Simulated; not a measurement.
# Phonon-limited resistivity of Pd-Os-Pd stack of (111) layers, part 2 of 4

How good a conductor is Pd-Os-Pd stack of (111) layers when only phonons scatter, and how much computing does the answer need?

DFT PBEsol, scalar-relativistic, plane waves, PAW; PAW set soft_1.

So far. Step 3 (Relaxing tightly for phonons): Little changed from the start: no atom moved by 0.005 Å and no cell edge by 0.1 %.

## Step 4: Phonons: q 2×2×1, k 8×8×1

Couplings are defined for a stable lattice alone, so phonons come first.

input.yaml reads:

```yaml
crystal:
  lattice:
    - [2.69788099, 0.0, 0.0]
    - [-1.348940495, 2.3364334737, 0.0]
    - [0.0, 0.0, 32.6490652006]
  atoms:
    - { symbol: Pd, position: [0.0, 0.0, 0.1694703722] }
    - { symbol: Os, position: [0.3333333333, 0.6666666667, 0.2362170234] }
    - { symbol: Pd, position: [0.6666666667, 0.3333333333, 0.3029636747] }
  periodic: [true, true, false]
kpoints:
  mp_grid: { grid: [8, 8, 1] }
hamiltonian:
  xc: pbesol
  pseudopotentials: { kind: paw, paw: { folder: soft_1 }, xc_functional: pbe }
scf:
  occupations: { method: methfessel_paxton, width: 0.2 }
output:
  eigenvalues: true
phonons:
  method: dfpt
  qmesh: [2, 2, 1]
  temperatures: { t_max: 1000, t_step: 50 }
  qpath:
    path:
      - [0.0, 0.0, 0.0]
      - [0.5, 0.0, 0.0]
      - [0.33333333, 0.33333333, 0.0]
      - [0.0, 0.0, 0.0]
    npoints: 10
```

On the command line:

```bash
dft run input.yaml --threads 4 --pin off --max-ram 12288MiB --backend cpu --events-out ev --progress --plain --runs-dir out
```

Numbers of over 12 decimals in the logs are rounded to 6 here.

Output:

```text
Warning: crystal.symmetry: narrowed to the stabiliser of the run's FFT grids — unitary ops 12 → 6. A phonons.method: dfpt run fills in the rows of the dynamical matrix that it does not solve by its symmetry operations, which is exact only for operations that map its FFT grids onto themselves: filled in by any other, the frequencies could depend on the order in which like atoms are typed, or, by more than the grids' own error, on where the crystal sits among the grids' points. Excluded: 6 operations. The run can therefore solve more perturbations, solve them on more k-points, or both, and cost more. [rest of the remark cut]
[...]
Crystal: 3 atoms, lattice volume = 205.801 Å³
Basis set: ecut = 420 eV, 4063 PW (Γ), exchange–correlation on 40×40×450 points (8 copies of the dense FFT grid, shifted against one another)
Bands: 32, of which v1, the nominal top of the filled ones, is band 26 counted from 1 (25 counted from 0)
Symmetry: 12 space group operations
k-points: 10 of 64 (irreducible under 6 space group operations, time reversal used)
[...]
SCF iter   1: F=—  HF=-25072.299078 eV  |F-HF|=—  |Δ(HF+E_count)|=         —  Δρ=1.36e-1  dr2=1.05e2  ethr=3.10e-3  ⟨swp⟩=17.1  Hψ=2635  notcnv=0
[...]
SCF iter  15: F=-25063.848542 eV  HF=-25063.848542 eV  |F-HF|=5.82e-11  |Δ(HF+E_count)|=  3.20e-10  S|Δr|=    0.00e0  Δρ=4.21e-8  dr2=4.14e-12  ethr=1.00e-12  ⟨swp⟩=22.8  Hψ=3047  notcnv=0
SCF 1 converged in 15 iterations: F = -25063.848542 eV  dr2 = 4.14e-12
[...]
phonons: the bands overlap, so this run is a metal and interpolates without the dipole-dipole term. If the crystal is really an insulator or semiconductor, its LO-TO splitting is missing
NSCF: frozen V_eff on 10 k-points
[...]
DFPT response loops at q = (0, 0, 0) (fractional): preconditioner auto → none (partly filled bands, converged f_vac=0.748); β = 0.50; Broyden in place of MSR1
[...]
SCF converged after 15 iterations
Stability not checked: this state was not tested for a lower state beside it, because cold or Methfessel-Paxton smearing, or corrected tetrahedra, fill the levels in a way that the test cannot read (fill_not_monotonic; see scf.lower_state_search)
Free energy (F): -25063.848542 eV
[...]
Internal energy: -25063.843235 eV  (E = F + TS)
E sigma→0 (E₀):  -25063.847215 eV
Entropy (-TS):   -0.005307 eV (-1.769 meV/atom)
Fermi energy:    -4.986870 eV
[...]
--- Band table (eV; the first three rows and the last of 10) ---
  k-point 0: bands = [... 22 lower, -7.9227, -6.3653, -6.3653, -6.0777, -6.0777, -5.6174, -4.2972, -4.0582, ... 2 higher]
  k-point 1: bands = [... 22 lower, -7.5787, -7.1707, -6.5772, -6.5698, -5.9154, -5.1906, -4.4562, -4.0740, ... 2 higher]
  k-point 2: bands = [... 22 lower, -6.8928, -6.7143, -6.6202, -6.6087, -5.0449, -5.0034, -4.1411, -2.8823, ... 2 higher]
  k-point 9: bands = [... 22 lower, -6.7874, -5.6959, -5.4083, -5.2791, -4.0991, 0.6461, 0.7208, 1.7324, ... 2 higher]
--- Phonons (Γ-DFPT): 6 representative perturbations + reference (Σ response iterations 26) ---
  ASR residual: 9.487e-5 → 0.000e0 eV/Å²; symmetrization residual: 4.334e-5 eV/Å²
  The last average, over the group as it would stand without the narrowing to the FFT grids, took up to 2.104e-5 eV/Å² of the zone centre's force constants
  ASR residual per site (eV/Å²): 9.49e-5 2.44e-5 6.03e-5
  Γ frequencies (cm⁻¹): 0.00 0.00 0.00 75.76 75.76 103.60 103.60 150.35 190.79
--- Phonons (arbitrary-q DFPT): 2 irreducible q on the 2×2×1 mesh ---
  q = [0.0000, 0.0000, 0.0000] (star 1, of the zone-centre solve; hermiticity 6.45e-6, symmetrization 2.17e-12, taken by the last average 1.56e-6): -0.00 0.00 0.00 75.76 75.76 103.60 103.60 150.35 190.79
  q = [0.0000, -0.5000, 0.0000] (star 3, 9 solved perturbations on 21 of 64 k-point pairs; hermiticity 4.09e-6, symmetrization 7.88e-10, taken by the last average 1.22e-6): -134.59 -93.70 63.47 145.50 147.99 149.87 153.87 227.98 231.29
  sum rule: each row above includes the acoustic sum rule's correction from the zone centre's row sums; it moved no ω² by more than (0.49 cm⁻¹)²
  mesh force constants: q→R imaginary residual 1.98e-17; ASR residual 9.487e-5 → 0.000e0 eV/Å²; symmetrization residual 3.553e-15 eV/Å²
  interpolated dispersion: 31 rows × 9 modes
  density of states and harmonic sums: on the 26×26×1 q-mesh, interpolated from the force constants of a 2×2×1 supercell (no non-analytic term)
  largest difference from the sums on the solved wave vectors: F 6.74e-2 eV, S 8.95e-5 and C_V 2.26e-5 eV/K
  zero-point energy: 0.063671 eV/cell   skipped modes (ω ≤ 0): 139, of them read as no rigid motion or as one in doubt: 136 (1.988e0 modes/cell left out, lowest -139.18 cm⁻¹)   left out of the sums: 2.21e-1 of the cell's modes: C_V's classical limit lies that fraction below 3 k_B per atom; for a crystal, a wire or a layer, F and S can be off by more, and a phonons.interpolated_qmesh denser along its periods is the remedy for the sampling
```

Wall time 77 s (4 threads of Arm Neoverse V1, shared host); peak memory 0.92 GiB.

In the SCF lines HF is the Harris–Foulkes energy and dr2 the Hartree energy of the density residual, in eV; the loop may stop once dr2 is under the threshold and the program's other checks hold. Hψ counts applications of the Hamiltonian.

This step gave:

* share of imaginary modes in the plain interpolation between solved wavevectors: 0.2207
* highest frequency, solved or plainly interpolated: 231.3 cm⁻¹

Solved on the 2×2×1 mesh alone; all other wavevectors are interpolated. Phonon branches along the path, in cm⁻¹:

| point | branch 1 | branch 2 | branch 3 | branch 4 | branch 5 | branch 6 | branch 7 | branch 8 | branch 9 |
| --- | --- | --- | --- | --- | --- | --- | --- | --- | --- |
| Γ | 0 | 0 | 0 | 76 | 76 | 104 | 104 | 150 | 191 |
| halfway | -80 | -38 | 56 | 116 | 124 | 151 | 161 | 170 | 174 |
| M | -135 | -94 | 64 | 146 | 148 | 150 | 154 | 228 | 231 |
| halfway | -135 | -93 | 30 | 150 | 154 | 168 | 170 | 222 | 224 |
| K | -139 | -72 | -72 | 153 | 153 | 202 | 203 | 204 | 204 |
| halfway | -84 | -70 | 60 | 133 | 134 | 153 | 157 | 180 | 184 |
| Γ | 0 | 0 | 0 | 76 | 76 | 104 | 104 | 150 | 191 |

The phonon branches as a text plot (rows in cm⁻¹):

```
    224 |               **************
    208 |             **             *************
    193 |***        **                ***  **     **         ****
    177 |   ********               ***       **     **   ****
    162 |       ********       *****           **********
    146 |********************************************************
    131 |     **  ******                            **   **
    115 |   ********                                  *******
    100 |*********                                       ********
     85 | ****                                             *****
     69 |*            *********                                 *
     54 |       ******         ***                *********
     38 |   ****                  *            ***         **
     23 | ****                     *                       *****
      7 |*      **                                              *
     -8 | **                                                 ***
    -24 |   **                      *        **          ****
    -39 |     **  **                 *                   **
    -54 |       **  **                **   **         ***
    -70 |             **                ***         *****
    -85 |         **    ****        *****  ***********
   -101 |           **      ********              **
   -116 |             **                       ***
   -132 |               ***********************
         Γ                   M           K                      Γ
```

Lowest modes at the softest wavevector of the mesh. Modes at q = (0.500, 0.000, 0.000), with each element's share of the kinetic energy (negative means imaginary):

```
mode  frequency (cm⁻¹)  Pd %  Os %
   1            -134.6     6    94
   2             -93.7     7    93
   3              63.5     5    95
   4             145.5   100     0
   5             148.0    88    12
   6             149.9    95     5
```

Displacements in mode 1 (-134.6 cm⁻¹), the largest set to 1, in the home cell:
```
Pd1 -0.06 -0.04  0.27
Os2  0.53  0.31  1.00
Pd3 -0.06 -0.04  0.27
```

Displacements in mode 4 (145.5 cm⁻¹), the largest set to 1, in the home cell:
```
Pd1 -0.58  1.00  0.00
Os2  0.00  0.00  0.00
Pd3  0.58 -1.00  0.00
```

Among the solved wavevectors the lowest mode, translations apart, is -135 cm⁻¹, imaginary.

## Step 5: Lattice stability: q 3×3×1, k 9×9×1

An imaginary mode on so few k-points may come from the sampling, so the phonons are repeated with another q and k mesh.

Changes to input.yaml since step 4:

```diff
@@ -11,3 +11,3 @@
 kpoints:
-  mp_grid: { grid: [8, 8, 1] }
+  mp_grid: { grid: [9, 9, 1] }
 hamiltonian:
@@ -21,3 +21,3 @@
   method: dfpt
-  qmesh: [2, 2, 1]
+  qmesh: [3, 3, 1]
   temperatures: { t_max: 1000, t_step: 50 }
```

Output:

```text
[...]
Crystal: 3 atoms, lattice volume = 205.801 Å³
Basis set: ecut = 420 eV, 4063 PW (Γ), exchange–correlation on 40×40×450 points (8 copies of the dense FFT grid, shifted against one another)
Bands: 32, of which v1, the nominal top of the filled ones, is band 26 counted from 1 (25 counted from 0)
Symmetry: 12 space group operations
k-points: 12 of 81 (irreducible under 6 space group operations, time reversal used)
[...]
SCF iter   1: F=—  HF=-25072.188623 eV  |F-HF|=—  |Δ(HF+E_count)|=         —  Δρ=1.36e-1  dr2=1.03e2  ethr=3.10e-3  ⟨swp⟩=14.3  Hψ=3087  notcnv=0
[...]
SCF iter  15: F=-25063.898795 eV  HF=-25063.898795 eV  |F-HF|=2.18e-10  |Δ(HF+E_count)|=   1.32e-9  S|Δr|=    0.00e0  Δρ=3.11e-8  dr2=3.33e-12  ethr=1.00e-12  ⟨swp⟩=22.3  Hψ=3509  notcnv=0
SCF 1 converged in 15 iterations: F = -25063.898795 eV  dr2 = 3.33e-12
[...]
WARN: eigensolver did not converge (k=0): 1 band(s) unlocked after 2 eigensolves, warm-restarted (20 sweeps on the last) at ethr=1.89e-12 eV (storage-precision floor; scheduled 1.00e-12 eV) (lowest unlocked band 31, counted from 0; max residual 1.62e-3 eV among the unlocked bands, 1.62e-3 eV over every band; other slots of this pass that fall short are told together in one closing line; warning suppressed until the next SCF loop or pass starts)
WARN: eigensolver did not converge in 8 slots of this pass, the one above among them; of largest residual over every band (k=7): 1 band(s) unlocked (lowest unlocked band 31, counted from 0; max residual 1.87e-2 eV among the unlocked bands, 1.87e-2 eV over every band); of lowest unlocked band (k=0): band 31
[...]
SCF converged after 15 iterations
[...]
Free energy (F): -25063.898795 eV
[...]
Internal energy: -25063.905215 eV  (E = F + TS)
E sigma→0 (E₀):  -25063.900400 eV
Entropy (-TS):   0.006419 eV (2.140 meV/atom)
Fermi energy:    -4.921985 eV
[...]
--- Band table (eV; the first three rows and the last of 12) ---
  k-point 0: bands = [... 22 lower, -7.6613, -6.2120, -6.2120, -5.8750, -5.8750, -5.5112, -4.1777, -3.8338, ... 2 higher]
  k-point 1: bands = [... 22 lower, -7.3967, -6.9429, -6.3771, -6.2968, -5.7370, -5.0007, -4.4803, -3.8483, ... 2 higher]
  k-point 2: bands = [... 22 lower, -6.8569, -6.8066, -6.5701, -6.5396, -5.0724, -4.9427, -3.9053, -3.1178, ... 2 higher]
  k-point 11: bands = [... 22 lower, -6.0516, -6.0516, -5.2307, -5.2307, -3.8897, 1.2333, 2.2633, 2.2633, ... 2 higher]
[...]
ASR residual: 7.022e-5 → 0.000e0 eV/Å²; symmetrization residual: 4.347e-5 eV/Å²
[...]
ASR residual per site (eV/Å²): 1.31e-5 7.24e-6 7.02e-5
  Γ frequencies (cm⁻¹): 0.00 0.00 0.00 72.20 72.20 100.63 100.63 152.72 197.35
--- Phonons (arbitrary-q DFPT): 3 irreducible q on the 3×3×1 mesh ---
[...]
q = [0.3333, 0.3333, 0.0000] (star 2, 6 solved perturbations in 192 linear systems a pass and spin channel, the states on 45 of 81 k-point pairs; hermiticity 1.76e-6, symmetrization 7.35e-7, taken by the last average 1.85e-6): 63.39 116.26 116.26 167.74 167.74 190.74 190.74 200.78 201.56
[...]
interpolated dispersion: 31 rows × 9 modes
[...]
zero-point energy: 0.077841 eV/cell   skipped modes (ω ≤ 0): 3   left out of the sums: 4.57e-4 of the cell's modes: C_V's classical limit lies that fraction below 3 k_B per atom; for a crystal, a wire or a layer, F and S can be off by more, and a phonons.interpolated_qmesh denser along its periods is the remedy for the sampling
```

Elapsed: 3.1 min, on 4 threads; peak memory 1.2 GiB.

Numbers from this step:

* zero point energy: 0.07784 eV/cell
* share of imaginary modes in the plain interpolation between solved wavevectors: 0
* highest frequency, solved or plainly interpolated: 230.2 cm⁻¹

Solved on the 3×3×1 mesh alone; all other wavevectors are interpolated. The phonon branches at the labelled points (cm⁻¹):

```csv
point,branch 1,branch 2,branch 3,branch 4,branch 5,branch 6,branch 7,branch 8,branch 9
Γ,0,0,0,72,72,101,101,153,197
halfway,70,77,103,113,128,147,161,177,186
M,62,102,115,139,145,151,190,224,230
halfway,65,114,115,150,159,166,184,216,220
K,63,116,116,168,168,191,191,201,202
halfway,76,98,103,129,132,153,166,184,189
Γ,0,0,0,72,72,101,101,153,197
```

The phonon branches as a text plot (rows in cm⁻¹):

```
    225 |               ***********
    216 |             ****        ****
    206 |             **             *************
    197 |*****      **                   **       **         ****
    187 |     ********  ************* *********     *********
    177 |         **  **             *         *****
    168 |       **  **             ************     *****
    158 |   ****  **           ***** ***   *********     *******
    149 |***      *******************          ***  *****       *
    139 |       **  ************                  **
    129 |         **  **                            **   **
    120 |     ****  **              ***********       ***
    110 |   ****  **********************   *********     ****
    101 |*****  ****    ********                    **   ********
     91 |     ****    **                              ***  **
     82 | ******  ****                            **  *****  ***
     72 |***      ********                   *****  **       ****
     62 |   **  **        *******************         *******
     53 |     **                                         **
     43 |                                                  **
     34 | ****                                             *****
     24 |                                                    ***
     14 | **                                                 ***
      5 |*                                                      *
         Γ                   M           K                      Γ
```

Lowest modes at the softest wavevector of the mesh. Modes at q = (0.333, 0.333, 0.000), with each element's share of the kinetic energy:

```csv
mode,frequency (cm⁻¹),Pd %,Os %
1,63.4,0,100
2,116.3,53,47
3,116.3,53,47
4,167.7,52,48
5,167.7,52,48
6,190.7,95,5
```

Displacements in mode 1 (63.4 cm⁻¹), the largest set to 1, in the home cell (x, y, z of the real part, then of the imaginary part):
```
Pd1  0.00 -0.03  0.00  0.03  0.00  0.00
Os2  0.00  0.00 -1.00  0.00  0.00  0.00
Pd3 -0.03  0.02  0.00  0.02  0.03  0.00
```

Displacements in mode 3 (116.3 cm⁻¹), the largest set to 1, in the home cell (x, y, z of the real part, then of the imaginary part):
```
Pd1  0.01  0.00 -0.25  0.00 -0.01 -0.09
Os2 -0.41  0.07  0.00 -0.32 -0.50  0.00
Pd3  0.00  0.00 -0.99  0.00  0.00  0.12
```

Among the solved wavevectors the lowest mode, translations apart, is 63.4 cm⁻¹, so these are real on this k mesh. This mesh lacks the wavevector at which the coarser one was unstable.

(Continued in part 3 of 4.)

[Logs are printed without paths, hosts, clocks, repeated set-up lines and the standing remarks that a program may print on its own settings, such as how far it seeks lower states.]

[Hosts, paths, dates, database ids (printed as entryN), source tags and the programs' standing remarks are cut or masked in the printed files.]
